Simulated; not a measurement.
# I(V) of Tc(0001) / 5.0 Å / 5 layers Re(0001) / 4.5 Å / Tc(0001), part 2 of 2

Wanted: I(V), the biased transmission and the potential profile of Tc(0001) / 5.0 Å / 5 layers Re(0001) / 4.5 Å / Tc(0001).

unnamed code; plane-wave DFT, PBE, PAW files; density and current solved under bias between two reservoirs (Landauer), atoms on ideal sites; PAW set dft+soft_1.

So far. Step 2 (With a voltage probe of 25 meV): The biased cycles converged, and the potential of a lead differs from one period to the next by at most 65 meV, more than the few hundredths of an eV wanted.

## (3) Coherent transport alone

The probe is taken away, which leaves coherent transport: elastic scattering and the film's resonances stay, the loss of phase and energy in the film goes, and states bound in the film are filled by rule, by the side they lie on.

Input file input.yaml:

```yaml
crystal:
  lattice:
    - [2.74, 0.0, 0.0]
    - [-1.37, 2.3729096064, 0.0]
    - [0.0, 0.0, 80.9302869051]
  atoms:
    - { symbol: Tc, position: [0.3333333333, 0.6666666667, 0.0864941948] }
    - { symbol: Tc, position: [0.6666666667, 0.3333333333, 0.1136657283] }
    - { symbol: Tc, position: [0.3333333333, 0.6666666667, 0.1408372617] }
    - { symbol: Tc, position: [0.6666666667, 0.3333333333, 0.1680087952] }
    - { symbol: Tc, position: [0.3333333333, 0.6666666667, 0.1951803287] }
    - { symbol: Tc, position: [0.6666666667, 0.3333333333, 0.2223518622] }
    - { symbol: Tc, position: [0.3333333333, 0.6666666667, 0.2495233957] }
    - { symbol: Tc, position: [0.6666666667, 0.3333333333, 0.2766949291] }
    - { symbol: Tc, position: [0.3333333333, 0.6666666667, 0.3038664626] }
    - { symbol: Tc, position: [0.6666666667, 0.3333333333, 0.3310379961] }
    - { symbol: Tc, position: [0.3333333333, 0.6666666667, 0.3582095296] }
    - { symbol: Tc, position: [0.6666666667, 0.3333333333, 0.385381063] }
    - { symbol: Re, position: [0.3333333333, 0.6666666667, 0.4471626308] }
    - { symbol: Re, position: [0.6666666667, 0.3333333333, 0.4751258546] }
    - { symbol: Re, position: [0.3333333333, 0.6666666667, 0.5030890784] }
    - { symbol: Re, position: [0.6666666667, 0.3333333333, 0.5310523022] }
    - { symbol: Re, position: [0.3333333333, 0.6666666667, 0.559015526] }
    - { symbol: Tc, position: [0.6666666667, 0.3333333333, 0.614618937] }
    - { symbol: Tc, position: [0.3333333333, 0.6666666667, 0.6417904704] }
    - { symbol: Tc, position: [0.6666666667, 0.3333333333, 0.6689620039] }
    - { symbol: Tc, position: [0.3333333333, 0.6666666667, 0.6961335374] }
    - { symbol: Tc, position: [0.6666666667, 0.3333333333, 0.7233050709] }
    - { symbol: Tc, position: [0.3333333333, 0.6666666667, 0.7504766043] }
    - { symbol: Tc, position: [0.6666666667, 0.3333333333, 0.7776481378] }
    - { symbol: Tc, position: [0.3333333333, 0.6666666667, 0.8048196713] }
    - { symbol: Tc, position: [0.6666666667, 0.3333333333, 0.8319912048] }
    - { symbol: Tc, position: [0.3333333333, 0.6666666667, 0.8591627383] }
    - { symbol: Tc, position: [0.6666666667, 0.3333333333, 0.8863342717] }
    - { symbol: Tc, position: [0.3333333333, 0.6666666667, 0.9135058052] }
kpoints:
  mp_grid: { grid: [8, 8, 1] }
hamiltonian:
  xc: pbe
  pseudopotentials: { kind: paw, paw: { Re: "soft_1/Re.paw" } }
scf:
  occupations: { method: fermi_dirac, width: 0.1 }
  max_iter: 80
output:
  current_voltage:
    leads: [[5, 7], [22, 24]]
    bias: [0.5]
    kmesh: [16, 16]
    de: 0.036
    electrode_ends: [11, 17]
  write_potential: true
  write_density: true
  volumetric_format: npy
```

Launch:

```console
dft run input.yaml --threads 4 --pin off --max-ram 15360MiB --backend cpu --events-out ev --progress --plain --runs-dir out
```

Numbers of over 12 decimals in the logs are rounded to 6 here.

The log of the run:

```text
[...]
Crystal: 29 atoms, lattice volume = 526.190 Å³
Basis set: ecut = 500 eV, 12979 PW (Γ)
Bands: 261, of which v1, the nominal top of the filled ones, is band 218 counted from 1 (217 counted from 0)
Symmetry: 6 space group operations
[...]
k-points: 10 of 64 (time reversal used)
[...]
SCF iter   1: F=—  HF=-183912.610831 eV  |F-HF|=—  |Δ(HF+E_count)|=         —  Δρ=8.24e-2  dr2=8.71e3  ethr=3.10e-3  ⟨swp⟩=6.6  Hψ=9897  notcnv=0  defer=1
[...]
SCF iter  12: F=-183893.750130 eV  HF=-183893.750130 eV  |F-HF|=1.08e-9  |Δ(HF+E_count)|=   1.07e-8  Δρ=7.86e-7  dr2=6.75e-9  ethr=2.30e-11  ⟨swp⟩=2.9  Hψ=4917  notcnv=0
SCF 1 converged in 12 iterations: F = -183893.750130 eV  dr2 = 6.75e-9
[...]
bias +0 V, iteration  1: dr2 3.33e-1 eV, mean Fermi level 17.0953 eV
bias +0 V, iteration  2: dr2 7.02e-3 eV, mean Fermi level 17.0949 eV
bias +0 V, iteration  3: dr2 2.41e-4 eV, mean Fermi level 17.0966 eV
bias +0 V, iteration  4: dr2 1.28e-5 eV, mean Fermi level 17.0971 eV
bias +0 V, iteration  5: dr2 4.65e-7 eV, mean Fermi level 17.0971 eV
bias +0 V, iteration  6: dr2 3.20e-8 eV, mean Fermi level 17.0972 eV
bias +0.5 V, iteration  1: dr2 1.31e3 eV, mean Fermi level 17.1213 eV
bias +0.5 V, iteration  2: dr2 6.98e1 eV, mean Fermi level 17.1170 eV
bias +0.5 V, iteration  3: dr2 4.11e0 eV, mean Fermi level 17.1202 eV
bias +0.5 V, iteration  4: dr2 4.67e-2 eV, mean Fermi level 17.1213 eV
bias +0.5 V, iteration  5: dr2 1.03e-3 eV, mean Fermi level 17.1213 eV
bias +0.5 V, iteration  6: dr2 1.11e-4 eV, mean Fermi level 17.1213 eV
bias +0.5 V, iteration  7: dr2 3.93e-5 eV, mean Fermi level 17.1213 eV
bias +0.5 V, iteration  8: dr2 4.55e-5 eV, mean Fermi level 17.1213 eV
bias +0.5 V, iteration  9: dr2 2.07e-5 eV, mean Fermi level 17.1213 eV
bias +0.5 V, iteration 10: dr2 4.58e-6 eV, mean Fermi level 17.1213 eV
bias +0.5 V, iteration 11: dr2 1.88e-7 eV, mean Fermi level 17.1213 eV
bias +0.5 V, iteration 12: dr2 3.09e-9 eV, mean Fermi level 17.1213 eV
transmission: 201 of 2010 steps passed
transmission: 402 of 2010 steps passed
[...]
transmission: 2010 of 2010 steps passed
[...]
SCF converged after 12 iterations
Free energy (F): -183893.750130 eV
[...]
Internal energy: -183892.772686 eV  (E = F + TS)
E sigma→0 (E₀):  -183893.261408 eV
Entropy (-TS):   -0.977444 eV (-33.705 meV/atom)
Fermi energy:    17.090341 eV
[...]
--- Band table (eV; the first three rows and the last of 10) ---
  k-point 0: bands = [... 214 lower, 16.0887, 16.0891, 16.0891, 16.1077, 16.1077, 16.1954, 16.1954, 16.1956, ... 39 higher]
  k-point 1: bands = [... 214 lower, 16.2117, 16.2364, 16.2383, 16.2769, 16.2774, 16.3452, 16.3727, 16.3737, ... 39 higher]
  k-point 2: bands = [... 214 lower, 16.6110, 16.6489, 16.6490, 16.8873, 16.8874, 17.0522, 17.1248, 17.1249, ... 39 higher]
  k-point 9: bands = [... 214 lower, 16.9497, 17.0234, 17.0495, 17.0497, 17.2247, 17.2249, 17.5484, 17.5488, ... 39 higher]
--- Current–voltage curve ---
[...]
electrodes : end at 31.19 and 49.74 Å
  density    : 427 bands, filled at a thermal energy of 1.000e-1 eV; current at 300 K
[...]
At 0 V the conductance is 2.8973e-6 S, 4.4562e13 S/m².
  At 0.5 V, more electrons lie in bound states, which couple to no lead and are filled by their side, than have moved since 0 V: before a thin film that holds them the field can be low. See output.current_voltage.electrode_ends.
```

Elapsed: 9 min, on 4 threads of Intel Xeon Platinum 8488C (Sapphire Rapids), shared host; peak memory 6.6 GiB; 31 min of CPU time.

Numbers from this step:

| Property | Result |
| --- | --- |
| conductance at 0 V | 4.46e13 S/m² |
| conductance at 0 V per cell | 0.03739 G₀ |
| current at 0.5 V | 1.72e-6 A |
| voltage drop at 0.5 V | 0.4783 V |
| I/V at the lowest positive bias, per cell | 0.04443 G₀ |

Cell area 6.502 Å². Table of current through one cell, I by bias:

```
bias (V)  current through one cell, I (μA)
   0.000                                 0
   0.500                              1.72
```

Curves for up to five of the biases; the window between the two Fermi levels is ±V/2. Table of transmission per spin, zone mean by energy, zero at the mean Fermi level; read off at these points:

```
energy (eV)     0 V   0.5 V
     -0.540       -  0.0348
     -0.504       -  0.0196
     -0.432       -  0.0268
     -0.396       -  0.0312
     -0.324       -  0.0303
     -0.288  0.0449  0.0326
     -0.216  0.0634  0.0361
     -0.180  0.0410  0.0607
     -0.144  0.0404  0.0705
     -0.108  0.0524  0.0324
     -0.072  0.0173  0.0249
     -0.036  0.0340  0.0129
      0.000  0.0230  0.0207
      0.036  0.0875  0.0738
      0.072  0.0896  0.0282
      0.144   0.111  0.0753
      0.180  0.0881  0.0581
      0.216  0.0359  0.0675
      0.288   0.116  0.0404
      0.324       -  0.0534
      0.396       -  0.0622
      0.432       -  0.0660
      0.504       -  0.0461
      0.540       -  0.0469
```

Open channels of the leads at 0 V, zone mean against energy, zero at the Fermi level:

```
energy (eV)  channels left  channels right
     -0.288           1.54            1.52
     -0.252           1.56            1.56
     -0.216           1.61            1.61
     -0.180           1.52            1.52
     -0.144           1.56            1.56
     -0.108           1.52            1.52
     -0.072           1.38            1.38
     -0.036           1.38            1.38
      0.000           1.55            1.55
      0.036           1.59            1.59
      0.072           1.45            1.45
      0.108           1.55            1.55
      0.144           1.52            1.52
      0.180           1.41            1.41
      0.216           1.41            1.41
      0.252           1.41            1.41
      0.288           1.45            1.45
```

Hartree potential energy less that at 0 V, planar mean, 0.5 V against z:

z (Å), Hartree potential energy less that at 0 V, planar mean, 0.5 V (eV) and a bar from the least value:
```
      0.0      0.025 ###############
      2.5      0.146 ######################
      5.0      0.258 #############################
      7.5      0.274 ##############################
     10.0      0.274 ##############################
     12.5      0.274 ##############################
     15.0      0.272 ##############################
     17.5      0.270 ##############################
     20.0      0.268 ##############################
     22.5      0.266 #############################
     25.0      0.258 #############################
     27.5      0.252 #############################
     30.0      0.244 ############################
     32.5      0.180 ########################
     35.0     -0.011 #############
     37.5     -0.057 ##########
     40.0     -0.089 ########
     42.5     -0.149 #####
     45.0     -0.180 ###
     47.5     -0.199 ##
     50.0     -0.208 #
     52.5     -0.211 #
     55.0     -0.215 #
     57.5     -0.215 #
     60.0     -0.218 #
     62.5     -0.221 
     65.0     -0.224 
     67.5     -0.225 
     70.0     -0.226 
     72.5     -0.226 
     75.0     -0.227 
     77.5     -0.141 #####
     80.0     -0.020 ############
```

The conductance at 0 V is 4.5e13 S/m², 22 % under the 5.7e13 S/m² of the last finished run.

## (4) Summary of results

| Item | Value |
| --- | --- |
| conductance at 0 V, with the probe | 5.7e13 S/m² |
| current density at 0.5 V, with the probe | 3.43e13 A/m² |
| voltage drop at 0.5 V, with the probe | 0.470 V |

**Reading.** With the voltage probe the junction passes 3.4e13 A/m² at 0.5 V and has a conductance of 5.7e13 S/m² at 0 V. With 0.048 G0 per surface cell the junction is in the tunnelling regime. 93.9 % of the bias falls between the cuts in the two leads at 0.5 V, the rest at the reservoirs. The leads' potential fails to repeat by up to 65 meV, more than the few hundredths of an eV wanted. On every other k-point the current with the probe differs by up to 8.8 % (at 0.5 V), a sign, though no proof, that the mesh serves. On every other k-point the current without the probe differs by up to 41 % (at 0.5 V), so the mesh isn't converged. With the voltage probe the current at 0.5 V is 1.29 times that of coherent transport alone, a difference no larger than the currents' own change on the half mesh. Spin-orbit coupling is left out, which matters for Re. Re(0001) is compressed by 0.75 % in plane to fit Tc(0001), at its own atomic volume.

[Logs are printed without paths, hosts, clocks, repeated set-up lines and the standing remarks that a program may print on its own settings, such as how far it seeks lower states.]

[Hosts, paths, dates, database ids (printed as entryN), source tags and the programs' standing remarks are cut or masked in the printed files.]
